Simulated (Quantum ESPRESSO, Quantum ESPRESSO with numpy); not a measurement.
## CsH (invented, h-BN type): |S| of electrons against n = N_ionised, fitted and tested on a withheld row

System: CsH (invented, h-BN type), 2 Cs and 2 H in the cell, space group P6_3/mmc. Cell as run: a = 5.092, b = 5.092, c = 6.077 Å, angles 90.0, 90.0, 120.0°, 4 atoms. From the study “What limits the mobility in CsH (invented, h-BN type)”.

Method: DFT LDA, scalar-relativistic, plane waves, PseudoDojo stringent norm-conserving pseudopotentials (Quantum ESPRESSO 7.5). Settings shared by all rows: cutoff 74 Ry, fixed occupations. The relaxation-time mobilities include in-scattering, computed again from the inputs after a first pass without it. The continuum model cannot tell whether a carrier traps itself on a few atoms, as holes do in many halides and oxides. Two models stand side by side: the polaron model dresses the carrier and counts polar modes alone, while the relaxation-time model keeps the bare mass and adds acoustic and impurity scattering, so their mobilities need not agree. Hellwarth's formula also reads low where kT is well under the phonon energy, by about 3kT/2ħω. These are closed-form models on parabolic, isotropic bands, good for trends.

Parabolic valleys; elastic rates added, polar scattering with in-scattering (Rode's ladder).

Computed values, one withheld:

| n = N_ionised (cm⁻³) | \|S\| of electrons (μV/K) |
| --- | --- |
| 1.000e15 | 1370 |
| 1.000e16 | ? |
| 1.000e17 | 979 |
| 1.000e18 | 792 |
| 1.000e19 | 603 |
| 1.000e20 | 389 |

Fit the rows given and predict the |S| of electrons at n = N_ionised = 1.000e16 cm⁻³.

**Law.** For a non-degenerate semiconductor the Seebeck coefficient moves by (k/e) ln 10 = 198 μV/K for each decade of carriers, a straight line in log10 n. Only rows with |S| over 200 μV/K (a picked bound, near the onset of degeneracy) and past any maximum of |S| are used. In symbols, S = c0 + c1 log10 n, with |S| of electrons in μV/K.

**Fit.** Least squares on 5 rows: the means are 17.8 for log10 n and 826.6 for the value; the sums about the means are Sxx = 14.8 and Sxy = -2881.4. So c1 = Sxy/Sxx = -194.69 and c0 = 826.6 − c1 × 17.8 = 4292.07.

| n = N_ionised (cm⁻³) | log10 n | computed | fit | computed − fit |
| --- | --- | --- | --- | --- |
| 1.000e15 | 15 | 1370 | 1371.7 | -1.7 |
| 1.000e17 | 17 | 979 | 982.3 | -3.3 |
| 1.000e18 | 18 | 792 | 787.6 | 4.4 |
| 1.000e19 | 19 | 603 | 593.0 | 10.0 |
| 1.000e20 | 20 | 389 | 398.3 | -9.3 |

The slope is -195 μV/K a decade, 98 % of the non-degenerate 198.

**Prediction.** At n = N_ionised = 1.000e16 cm⁻³, log10 n = 16, so the law predicts 1177.0 μV/K. The computed value is 1172 μV/K, 5.0 below the prediction (0.4 % of it). The row lies between fitted rows, so this is an interpolation. The miss is smaller than the rms residual of the fit, 6.6.

Wall times in the study that this comes from, which may hold more runs than are used here (LDA, CsH, 4 atoms, cutoff 74 Ry), on shared hosts:

| program | run | k-mesh | dense mesh | hardware | runs | wall time |
| --- | --- | --- | --- | --- | --- | --- |
| Quantum ESPRESSO's pw.x | SCF | 6×6×2 | – | 4 MPI ranks of Arm Neoverse V2 | 1 | 11 s |
| Quantum ESPRESSO's pw.x | cell relaxation | 6×6×4 | – | 4 MPI ranks of Arm Neoverse V2 | 1 | 5.7 min |
| Quantum ESPRESSO's pw.x | SCF | 6×6×4 | – | 4 MPI ranks of Arm Neoverse V2 | 5 | 14 to 17 s each |
| Quantum ESPRESSO's pw.x | states at fixed density | 18×18×10 | 18×18×10 | 4 MPI ranks of Arm Neoverse V2 | 1 | 3.3 min |
| Quantum ESPRESSO's pw.x | bands at fixed density | – | – | 4 MPI ranks of Arm Neoverse V2 | 10 | 6.2 s to 1.7 min each |
| Quantum ESPRESSO's pw.x | relaxation of atoms | 6×6×4 | – | 4 MPI ranks of Arm Neoverse V2 | 2 | 1.9 to 2.1 min each |
| Quantum ESPRESSO's ph.x | phonons by linear response | 6×6×4 | – | 4 MPI ranks of Arm Neoverse V2 | 1 | 5.2 min |
| Quantum ESPRESSO's dynmat.x | zone-centre modes, IR and Raman | 6×6×4 | – | 1 thread of Arm Neoverse V2 | 3 | 0.47 s each |

Each time is that of one step. Some steps read the files of earlier runs, which need not all be listed here.

[Hosts, paths, dates, database ids (printed as entryN), source tags and the programs' standing remarks are cut or masked in the printed files.]
